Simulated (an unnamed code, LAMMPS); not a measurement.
# Liquid acetonitrile at 298 K (108 atoms): cheaper and dearer calculations compared, part 2 of 2

Aim: see how far forces, energy, pressure and gap of liquid acetonitrile at 298 K (108 atoms) move when the settings change, and what each change costs. A setting counts as converged where the r.m.s. difference of forces stays under 1 % of the r.m.s. force.

unnamed code; Kohn-Sham DFT, PBE+D3(BJ), PAW (set soft_2), plane waves.

The cell: 36 C, 18 N and 54 H. The network of contacts between molecules at the start is that of the classical potential that made the cell. Sampling is at Γ alone, for a cell whose shortest periodic width is 12 Å.

So far. Step 7 (Cutoff 500 eV): Forces differ from the reference by 4.0 meV/Å r.m.s., 0.43 % of their size, within a tolerance of 1 %; the energy by -2.6 meV/atom.

## (9) What the reference run shows (continued)

Valence density in the ab plane at fractional z = 0.593, with atoms of C and H and N within 0.2 Å of it. It is the smooth field of the valence electrons, not physical close to the nuclei.

Ten even steps from '0' (0.0 e/Å³) to '9' (3.6 e/Å³), each cell a mean:
```
000242000000000000000123454200000
000122100000000000000001243100000
000012221000000000000000011000000
000002443100000000000000000000000
000001356310000000000000000000000
000000246520000000000000000000000
000000013310000000000000000001110
000000000000000000000000000015862
000000000000000000000000000138972
000000000000000000000000000258731
000000000000000000000000001355310
000133222100000000000000123443100
000134431000000000000001244421000
000012331000000000000000134310000
000002442000000000000000011100000
000002443100000000000000000000000
000001465200000001210000000000000
000001366300000013662000000000000
000000244200000002662000000023210
000000011000000000110000000269720
000000000000000000000000002499520
000000000000000000000000013564200
000000000000000000000000124431000
000010000000000000000022334310000
```
Columns run along a (11.6 Å), rows up along b (11.6 Å). Atoms in or near the plane, at fractional coordinates: C at (0.22, 0.82), H at (0.12, 0.98), C at (0.76, 0.97), C at (0.83, 0.08), N at (0.89, 0.16), H at (0.67, 0.99), C at (0.22, 0.34), C at (0.80, 0.46), C at (0.87, 0.56), N at (0.92, 0.65).

Electrostatic potential energy in the ab plane at fractional z = 0.593, with atoms of C and H and N within 0.2 Å of it. With pseudopotentials it is smooth inside the atoms' cores, unlike the true potential.

Ten even steps from '0' (-52 eV) to '9' (5 eV), each cell a mean:
```
999516999999999999999755000699999
999877899999999999999998424899999
999887667999999999999999888999999
999986102799999999999999999999999
999996101699999999999999999999999
999998753479999999999999999999999
999999986589999999999999999999999
999999999999999999999999999983148
999999999999999999999999999960017
999999999999999999999999998620269
999989998899999999999999997200489
999646676799999999999999875434799
999863148999999999999998710168999
999985358999999999999999730279999
999997435899999999999999987899999
999996001799999999999999999999999
999998424899999999789999999999999
999999622699999996127999999999999
999999744799999996237999999976799
999999999999999999889999999710179
999999999999999999999999997400279
999999999999999999999999972004899
999999999999999999999999873016999
999768999999999999999757424678999
```
Columns run along a (11.6 Å; values clipped at the 3rd and 97th percentile), rows up along b (11.6 Å). Atoms in or near the plane, at fractional coordinates: C at (0.22, 0.82), H at (0.12, 0.98), C at (0.76, 0.97), C at (0.83, 0.08), N at (0.89, 0.16), H at (0.67, 0.99), C at (0.22, 0.34), C at (0.80, 0.46), C at (0.87, 0.56), N at (0.92, 0.65).

Mean intrinsic-atomic-orbital charges: C -0.20, H +0.23, N -0.29 e.

## (10) Structure statistics

These statistics describe the geometry on which the runs were made.

Density 0.782 g/cm³, 14.53 Å³ an atom.

Pair distribution functions g(r), in bins of 0.2 Å:

```tsv
r (Å)	total	H-H	H-C	H-N	C-C	C-N	N-N
1.00	3.02	0.00	9.05	0.00	0.00	0.00	0.00
1.20	3.27	0.00	5.55	0.00	0.00	12.80	0.00
1.40	0.76	0.00	0.00	0.00	6.85	0.00	0.00
1.60	0.37	0.93	0.00	0.00	1.25	0.00	0.00
1.80	1.59	6.37	0.00	0.00	0.00	0.00	0.00
2.00	0.70	0.22	1.93	0.00	0.00	0.00	0.00
2.20	0.71	0.17	1.99	0.00	0.00	0.00	0.00
2.40	0.11	0.22	0.00	0.31	0.00	0.00	0.00
2.60	0.57	0.37	0.13	0.94	0.00	2.51	0.00
2.80	0.45	0.69	0.24	1.17	0.00	0.00	0.00
3.00	0.84	0.48	0.79	2.46	0.00	0.41	0.00
3.20	0.98	0.67	0.47	3.41	0.09	0.56	0.36
3.40	0.85	0.74	0.58	1.72	0.09	1.41	0.66
3.60	1.06	0.59	1.24	1.14	0.81	1.85	0.59
3.80	1.14	0.86	1.19	0.80	1.64	1.52	1.58
4.00	1.01	0.86	1.01	0.89	1.09	1.46	0.96
4.20	1.10	1.06	1.13	0.91	1.36	1.10	1.29
4.40	1.02	0.95	0.93	0.85	1.54	0.99	1.80
4.60	1.21	1.18	1.11	1.30	1.83	0.73	1.65
4.80	1.19	1.15	1.37	1.00	1.34	1.04	0.67
5.00	1.05	1.05	1.22	0.75	1.16	1.01	0.76
5.20	1.01	1.06	1.16	0.69	1.14	0.89	0.56
5.40	1.01	1.18	0.90	0.83	1.39	0.80	1.35
5.60	1.06	1.23	1.04	1.00	0.98	0.80	1.34
```

Bonds by pair of elements; cutoffs follow the first minimum of g(r), held within bounds set by covalent radii, and pairs that aren't listed don't count as bonded:

```tsv
pair A-B	cutoff (Å)	bonds	mean length (Å)	spread (Å)	shortest (Å)	B about A	A about B
H-C	1.34	54	1.09	0.031	1.01	1	1.5
C-C	1.85	18	1.47	0.028	1.42	1	1
C-N	1.62	18	1.16	0.014	1.14	0.5	1
```

How many atoms have how many bonded neighbours:

```tsv
element	mean	1	2	4
C	3	0	18	18
H	1	54	0	0
N	1	18	0	0
```

Counting bonds as in the table, 50 % of C atoms have 2 and as many 4, all H atoms have 1 and all N atoms have 1 bonded neighbour.

Local excerpt of 13 atoms (numbers count through the whole input) about C1, which bears the longest force; x, y, z are measured from there.

```tsv
atom	x	y	z	distance (Å)	bonds	intrinsic-atomic-orbital charge (e)	Fx	Fy	Fz (eV/Å)
C1	0.00	0.00	0.00	0.00	4	-0.61	-0.25	-0.76	4.19
H5	0.64	0.35	-0.70	1.01	1	0.26	1.70	1.72	-2.66
H6	-0.91	-0.36	-0.39	1.05	1	0.24	-1.08	-0.92	-0.77
H4	-0.29	0.77	0.75	1.11	1	0.23	0.39	-0.05	-0.46
C2	0.79	-1.03	0.72	1.48	2	0.19	-1.05	0.03	-0.41
N3	1.38	-1.89	1.23	2.64	1	-0.31	0.28	-0.06	0.19
H10	1.75	1.77	2.43	3.48	1	0.25	-1.32	-1.02	-0.77
N87	0.51	1.87	-2.91	3.49	1	-0.28	-1.03	1.38	1.79
N57	-0.16	-2.49	-2.65	3.63	1	-0.29	-0.08	0.11	0.20
C56	-1.31	-2.69	-2.61	3.97	2	0.18	-1.61	-0.20	-0.05
H100	2.43	-2.76	-1.58	4.00	1	0.25	-1.33	-0.51	1.05
C86	0.91	1.21	-3.75	4.05	2	0.17	1.47	-1.75	-2.95
N75	1.02	3.91	0.31	4.05	1	-0.26	-0.48	2.25	0.21
```

The column of bonds counts only the pairs H-C within 1.34 Å, C-C within 1.85 Å, C-N within 1.62 Å; other neighbours, such as metal atoms beside each other in a compound, aren't counted, and periodic images can show an atom twice.

## (11) Summary of results

| Property | Result |
| --- | --- |
| free energy per atom | -155.5874 eV/atom |
| pressure | -0.2078 GPa |
| r.m.s. force component | 0.9387 eV/Å |
| gap (highest filled to lowest empty level) | 5.956 eV |
| wall time of the 5 DFT runs | 3.7 min |

Tightening the reference moves its forces by 0.56 % with a cutoff of 600 eV, within the tolerance. No finished run tests a denser k-mesh on its own, so convergence there is open. Of the other numerical variants, support functions medium (0.73 %) stays within 1 % of the reference. The change to functional r2SCAN+D3(BJ) (500 eV) moves the forces by 313 meV/Å r.m.s. (33 %). At 108 atoms the run with support functions medium takes roughly 7.1 times the time of plane waves (whose run also made extra analyses, so the like-for-like ratio is larger), in 14 SCF cycles against 10. Differences between support functions and plane waves include what basis error the plane-wave run still has.

The highest filled and lowest empty levels differ by 5.96 eV (at Γ alone); a semilocal functional tends to put such gaps too low. In a disordered cell it changes from sample to sample and from frame to frame. Counting bonds as in the table, 50 % of C atoms have 2 and as many 4, all H atoms have 1 and all N atoms have 1 bonded neighbour.

What to keep in mind: The force components of 0.94 eV/Å r.m.s. reflect the temperature of the frame as well as the gap between the generating potential and DFT, above all in bond lengths inside molecules. The pressure of a single frame lacks the kinetic term.

Measured cost of this study's runs, whether or not they are used above (H3C2N, 108 atoms), on shared hosts:

| program | run | level | k-mesh | cutoff | hardware | wall time |
| --- | --- | --- | --- | --- | --- | --- |
| unnamed code | SCF and DOS | PBE+D3(BJ) | 1×1×1 | 420 eV | 4 threads of Arm Neoverse V2 | 15 s |
| unnamed code | SCF and DOS | PBE+D3(BJ), medium-accuracy support functions | 1×1×1 | 420 eV | 4 threads of Arm Neoverse V2 | 1.8 min |
| unnamed code | SCF and DOS | r2SCAN+D3(BJ) | 1×1×1 | 500 eV | 4 threads of Arm Neoverse V2 | 56 s |
| unnamed code | SCF and DOS | PBE+D3(BJ) | 1×1×1 | 600 eV | 4 threads of Arm Neoverse V2 | 23 s |
| unnamed code | SCF and DOS | PBE+D3(BJ) | 1×1×1 | 500 eV | 4 threads of Arm Neoverse V2 | 20 s |

[Logs are printed without paths, hosts, clocks, repeated set-up lines and the standing remarks that a program may print on its own settings, such as how far it seeks lower states.]

[Hosts, paths, dates, database ids (printed as entryN), source tags and the programs' standing remarks are cut or masked in the printed files.]
